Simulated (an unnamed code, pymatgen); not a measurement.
# AlRu2N: calculated diffraction lines

Space group P6_3/mmc (no. 194), a = 2.8576 Å, c = 13.6622 Å.

| site | atom | x | y | z |
| --- | --- | --- | --- | --- |
| 4f | Ru | 2/3 | 1/3 | 0.9018 |
| 2d | Al | 1/3 | 2/3 | 3/4 |
| 2a | N | 0 | 0 | 0 |

A made-up structure: cell and coordinates come from a PBE relaxation of a made-up starting structure.

Q: Which lines appear with Cu Kα1 X-rays, λ = 1.54056 Å between 0° and 105°, and how strong are they (the 25 strongest lines; isotropic B of 0.49 Å² (Ru), 0.75 Å² (Al) and 0.89 Å² (N))?

```tsv
2θ (°)	d (Å)	I	hkl
12.949	6.8311	25.8	002
26.067	3.4155	22.9	004
36.269	2.4748	20.9	100
36.881	2.4352	24.0	101
39.545	2.2770	18.1	006
41.494	2.1745	100.0	103
45.209	2.0040	12.8	104
54.734	1.6757	13.8	106
60.348	1.5325	16.4	107
65.245	1.4288	18.3	110
66.840	1.3986	1.5	112
68.639	1.3662	3.1	0 0 10
71.517	1.3181	7.4	114
73.065	1.2940	8.7	109
76.998	1.2374	2.1	200
77.372	1.2324	2.4	201
79.055	1.2103	12.6	116
80.184	1.1961	2.1	1 0 10
80.342	1.1941	12.3	203
82.920	1.1634	1.7	204
87.880	1.1101	3.0	1 0 11
89.321	1.0959	1.6	118
90.223	1.0872	2.9	206
94.964	1.0451	4.6	207
102.534	0.9875	7.2	1 1 10
```

The strongest lines are 103 at 41.49°, 002 at 12.95° and 101 at 36.88°. These are simulated lines (pymatgen; kinematic powder X-ray diffraction, neutral independent atoms without anomalous dispersion, Lorentz-polarisation factor of an unpolarised beam without monochromator).

Intensity goes as |F|² × multiplicity × Lorentz-polarisation factor, with F = Σ f exp(−B s²) × Σ exp 2πi(hx + ky + lz) over the elements, s = sin θ/λ (f in electrons):

| hkl | s (Å⁻¹) | Ru: f·T × phase sum | Al: f·T × phase sum | N: f·T × phase sum | abs F | m | LP | I |
| --- | --- | --- | --- | --- | --- | --- | --- | --- |
| 103 | 0.230 | 32.57 × (-3.33) | 8.37 × (-1.73) | 3.92 × (0.00) | 122.9 | 12 | 13.3 | 100.0 |
| 006 | 0.220 | 33.15 × (-3.39) | 8.54 × (-2.00) | 4.08 × (2.00) | 121.3 | 2 | 14.8 | 18.1 |
| 101 | 0.205 | 33.98 × (-2.00) | 8.79 × (1.73) | 4.31 × (0.00) | 52.9 | 12 | 17.3 | 24.0 |

For 103, |F| is 79 % of what all atoms in phase would give; for 101 it is 33 %.

Give the powder pattern for neutrons of λ = 1.225 Å, 2θ from 5° to 80° (the 25 strongest lines; no thermal factor).

```csv
2θ (°),d (Å),I,hkl
10.289,6.8311,81.9,002
29.135,2.4352,9.5,101
30.524,2.3268,40.5,102
32.721,2.1745,100.0,103
35.593,2.0040,68.3,104
42.035,1.7078,12.4,008
42.880,1.6757,82.4,106
47.116,1.5325,16.4,107
50.767,1.4288,76.7,110
51.667,1.4056,7.6,108
51.947,1.3986,22.8,112
53.272,1.3662,12.9,0 0 10
56.503,1.2940,22.1,109
60.404,1.2176,12.4,202
60.806,1.2103,5.8,116
61.720,1.1941,33.7,203
63.535,1.1634,25.8,204
65.093,1.1385,8.7,0 0 12
66.977,1.1101,10.9,1 0 11
67.963,1.0959,34.5,118
68.577,1.0872,39.1,206
71.760,1.0451,8.6,207
76.674,0.9875,46.2,1 1 10
78.571,0.9673,9.3,1 0 13
79.376,0.9591,13.9,209
```

The strongest lines are 103 at 32.72°, 106 at 42.88° and 002 at 10.29°. These are simulated lines (pymatgen; kinematic powder neutron diffraction, constant wavelength, bound coherent scattering lengths of natural elements, Lorentz factor 1/(sin² θ cos θ), nuclear scattering alone).

Scattering powers: Ru Z = 44, b = 7.03 fm, Al Z = 13, b = 3.449 fm and N Z = 7, b = 9.36 fm.

Among the lines of one family that both lists hold, without thermal factors and against the in-phase sum, |F| of 118 gains most on going from X-rays to neutrons (I = 1.6 with X-rays, 34.5 with neutrons) and that of 116 loses most (12.6 and 5.8); the two scales and wavelengths differ, so compare d, not 2θ.

What the underlying runs cost (AlRu2N), all on 4 threads of AMD EPYC 7B13 (Zen 3), shared host:

| program | run | level | atoms | k-mesh | cutoff | wall time |
| --- | --- | --- | --- | --- | --- | --- |
| pymatgen | X-ray powder pattern | – | – | – | – | 1.4 s |
| pymatgen | neutron powder pattern | – | – | – | – | 1.4 s |
| unnamed code | cell relaxation | PBE | 8 | 10×10×2 | 420 eV | 13 s |

[Logs are printed without paths, hosts, clocks, repeated set-up lines and the standing remarks that a program may print on its own settings, such as how far it seeks lower states.]

[A formula made up here can match a known compound.]
